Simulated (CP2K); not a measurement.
# Core excitations of hexafluoroacetone, part 2 of 2

Aim: the absorption lines of gas-phase hexafluoroacetone (F K edge), atom by atom, and how they depend on functional, basis and the core-level correction.

CP2K 2026.2; core excitations of hexafluoroacetone by linear-response TDDFT with core-valence separation.

So far. Step 2 (Geometry): The optimisation converged. Bond lengths (Å): O1–C2 1.206, C2–C3 1.567, C2–C7 1.564, C3–F4 1.352, C3–F5 1.364, C3–F6 1.358, C7–F8 1.364, C7–F9 1.344, C7–F10 1.351. Step 4 (GW2X correction, F K edge): Against PBEh(45%) in aug-cc-pVDZ, the leading line moves by +6.60 eV, to 691.04 eV.

## 5. Another functional, F K edge

Level of this step: core excitations by linear-response TDDFT with core-valence separation, all-electron GAPW, PBEh(60%) (CP2K).

Changed: functional from PBEh(45%) to PBEh(60%).

The input, run.inp:

```
&GLOBAL
  PROJECT mol
  RUN_TYPE ENERGY
  PRINT_LEVEL LOW
  PREFERRED_DIAG_LIBRARY SCALAPACK
&END GLOBAL
&FORCE_EVAL
  &DFT
    BASIS_SET_FILE_NAME EMSL_BASIS_SETS
    POTENTIAL_FILE_NAME POTENTIAL
    AUTO_BASIS RI_XAS MEDIUM
    CHARGE 0
    &MGRID
      CUTOFF 300
      REL_CUTOFF 50
      NGRIDS 5
    &END MGRID
    &QS
      METHOD GAPW
    &END QS
    &POISSON
      PERIODIC NONE
      PSOLVER WAVELET
    &END POISSON
    &SCF
      SCF_GUESS ATOMIC
      EPS_SCF 1.0E-07
      MAX_SCF 60
    &END SCF
    &XC
      &XC_FUNCTIONAL
        &HYB_GGA_XC_PBEH
          _BETA 0.60
        &END HYB_GGA_XC_PBEH
      &END XC_FUNCTIONAL
      &HF
        FRACTION 0.6
        &MEMORY
          MAX_MEMORY 6000
        &END MEMORY
      &END HF
    &END XC
    &XAS_TDP
      &DONOR_STATES
        DEFINE_EXCITED BY_INDEX
        ATOM_LIST 4
        STATE_TYPES 1s
        N_SEARCH 10
        LOCALIZE
      &END DONOR_STATES
      TAMM_DANCOFF T
      N_EXCITED 30
      GRID F 150 200
      &KERNEL
        RI_REGION 3
        &XC_FUNCTIONAL
          &HYB_GGA_XC_PBEH
            _BETA 0.60
          &END HYB_GGA_XC_PBEH
        &END XC_FUNCTIONAL
        &EXACT_EXCHANGE
          FRACTION 0.6
        &END EXACT_EXCHANGE
      &END KERNEL
    &END XAS_TDP
    &LOCALIZE
    &END LOCALIZE
  &END DFT
  &SUBSYS
    &CELL
      ABC 13 13 13
      PERIODIC NONE
    &END CELL
    &TOPOLOGY
      &CENTER_COORDINATES
      &END CENTER_COORDINATES
    &END TOPOLOGY
    &COORD
      O     0.169948   -0.388405    1.884399
      C     0.056528   -0.147279    0.707754
      C     1.292815    0.148739   -0.207941
      F     2.380925    0.396297    0.555885
      F     1.514233   -0.925001   -1.019368
      F     1.065836    1.211524   -1.022993
      C    -1.316871   -0.096240   -0.039715
      F    -1.606350    1.208611   -0.309563
      F    -2.313200   -0.654834    0.669073
      F    -1.243863   -0.753411   -1.217531
    &END COORD
    &KIND O
      BASIS_SET aug-cc-pVDZ
      POTENTIAL ALL
    &END KIND
    &KIND C
      BASIS_SET aug-cc-pVDZ
      POTENTIAL ALL
    &END KIND
    &KIND F
      BASIS_SET aug-cc-pVDZ
      POTENTIAL ALL
    &END KIND
  &END SUBSYS
&END FORCE_EVAL
```

Launch:

```sh
$ OMP_NUM_THREADS=2 cp2k.psmp -i run.inp -o run.out
```

Numbers of over 12 decimals in the logs are rounded to 6 here.

The program printed:

```text
 [... SCF ...]
 Total energy:                                              -787.930488
 [...]
  # Start of calculations for donor state of type 1s for atom   4 of kind F
    The following localized MO(s) have been associated with the donor state(s)
    based on the overlap with the components of a minimal STO basis:
                                             Spin   MO index     overlap(sum)
                                                1          4          0.99779
    The next best overlap for spin 1 is 0.00000 for MO with index    1
    Mulliken population analysis retricted to the associated MO(s) yields:
                                                  Spin  MO index     charge
                                                     1         4      0.998
    Calculations done:
    First singlet XAS excitation energy (eV):                690.585175
  !===========================================================================!
  !     End of TDDFPT driven X-rays absorption spectroscopy calculations      !
  !===========================================================================!
 ENERGY| Total FORCE_EVAL ( QS ) energy [hartree]           -787.930488
```

Elapsed: 88 s, on 2 threads of Arm Neoverse V1, shared host; peak memory 2.4 GiB; 2.7 min of CPU time.

For F4 the rule picks another line of the list in the two runs, so no shift is given.

## 6. Another basis, F K edge

Changed: basis from aug-cc-pVDZ to aug-pc-1.

The input, run.inp:

```
&GLOBAL
  PROJECT mol
  RUN_TYPE ENERGY
  PRINT_LEVEL LOW
  PREFERRED_DIAG_LIBRARY SCALAPACK
&END GLOBAL
&FORCE_EVAL
  &DFT
    BASIS_SET_FILE_NAME EMSL_BASIS_SETS
    POTENTIAL_FILE_NAME POTENTIAL
    AUTO_BASIS RI_XAS MEDIUM
    CHARGE 0
    &MGRID
      CUTOFF 300
      REL_CUTOFF 50
      NGRIDS 5
    &END MGRID
    &QS
      METHOD GAPW
    &END QS
    &POISSON
      PERIODIC NONE
      PSOLVER WAVELET
    &END POISSON
    &SCF
      SCF_GUESS ATOMIC
      EPS_SCF 1.0E-07
      MAX_SCF 60
    &END SCF
    &XC
      &XC_FUNCTIONAL
        &HYB_GGA_XC_PBEH
          _BETA 0.45
        &END HYB_GGA_XC_PBEH
      &END XC_FUNCTIONAL
      &HF
        FRACTION 0.45
        &MEMORY
          MAX_MEMORY 6000
        &END MEMORY
      &END HF
    &END XC
    &XAS_TDP
      &DONOR_STATES
        DEFINE_EXCITED BY_INDEX
        ATOM_LIST 4
        STATE_TYPES 1s
        N_SEARCH 10
        LOCALIZE
      &END DONOR_STATES
      TAMM_DANCOFF T
      N_EXCITED 30
      GRID F 150 200
      &KERNEL
        RI_REGION 3
        &XC_FUNCTIONAL
          &HYB_GGA_XC_PBEH
            _BETA 0.45
          &END HYB_GGA_XC_PBEH
        &END XC_FUNCTIONAL
        &EXACT_EXCHANGE
          FRACTION 0.45
        &END EXACT_EXCHANGE
      &END KERNEL
    &END XAS_TDP
    &LOCALIZE
    &END LOCALIZE
  &END DFT
  &SUBSYS
    &CELL
      ABC 13 13 13
      PERIODIC NONE
    &END CELL
    &TOPOLOGY
      &CENTER_COORDINATES
      &END CENTER_COORDINATES
    &END TOPOLOGY
    &COORD
      O     0.169948   -0.388405    1.884399
      C     0.056528   -0.147279    0.707754
      C     1.292815    0.148739   -0.207941
      F     2.380925    0.396297    0.555885
      F     1.514233   -0.925001   -1.019368
      F     1.065836    1.211524   -1.022993
      C    -1.316871   -0.096240   -0.039715
      F    -1.606350    1.208611   -0.309563
      F    -2.313200   -0.654834    0.669073
      F    -1.243863   -0.753411   -1.217531
    &END COORD
    &KIND O
      BASIS_SET aug-pc-1
      POTENTIAL ALL
    &END KIND
    &KIND C
      BASIS_SET aug-pc-1
      POTENTIAL ALL
    &END KIND
    &KIND F
      BASIS_SET aug-pc-1
      POTENTIAL ALL
    &END KIND
  &END SUBSYS
&END FORCE_EVAL
```

The program printed:

```text
 [... SCF ...]
 Total energy:                                              -787.691030
 [...]
  # Start of calculations for donor state of type 1s for atom   4 of kind F
    The following localized MO(s) have been associated with the donor state(s)
    based on the overlap with the components of a minimal STO basis:
                                             Spin   MO index     overlap(sum)
                                                1          4          0.99741
    The next best overlap for spin 1 is 0.00000 for MO with index    1
    Mulliken population analysis retricted to the associated MO(s) yields:
                                                  Spin  MO index     charge
                                                     1         4      0.998
    Calculations done:
    First singlet XAS excitation energy (eV):                682.147909
  !===========================================================================!
  !     End of TDDFPT driven X-rays absorption spectroscopy calculations      !
  !===========================================================================!
 ENERGY| Total FORCE_EVAL ( QS ) energy [hartree]           -787.691030
```

Elapsed: 84 s, on 2 threads; peak memory 2.5 GiB; 2.6 min of CPU time.

Against PBEh(45%) in aug-cc-pVDZ, the leading line moves by -0.77 eV, to 683.67 eV. The next line of F4 over the strength cut lies 1.86 eV higher, against 1.93.

```
            atom  energy (eV)  states  strength, one atom
F4 (bonded to C)       682.15       1              0.0028
                       683.67       1              0.0381
                       685.53       1              0.0065
                       686.25       1              0.0078
```

## 7. The F K edge level by level

```
           level  exact exchange (%)  F4 (eV)
       PBEh(45%)                  45  684.44*
       PBEh(60%)                  60   690.59
PBEh(45%) + GW2X                  45  691.04*
```

Leading lines; a star marks one with a weaker line over the strength cut below it.

## 8. Summary of results

```
F 1s ionisation energy, PBEh(45%) + GW2X  : F4 694.53 eV
F K edge, leading lines, PBEh(45%) + GW2X : F4 691.04 eV
```

What this shows: Lines are vertical, at one geometry, with no vibrational structure. GW2X ionisation energies and lines can be off by 1 to 2 eV either way, and a good line position may hide errors that cancel. Atoms with the same bonds but other surroundings in this conformer are left out. These values hold no scalar relativity, about 0.7 eV for F 1s. Rydberg lines, and the discretised continuum above threshold, depend on the basis and the box.

[Banner, clock and machine lines of the logs are left out without a mark of their own.]

[Logs are printed without paths, hosts, clocks, repeated set-up lines and the standing remarks that a program may print on its own settings, such as how far it seeks lower states.]

[Hosts, paths, dates, database ids (printed as entryN), source tags and the programs' standing remarks are cut or masked in the printed files.]
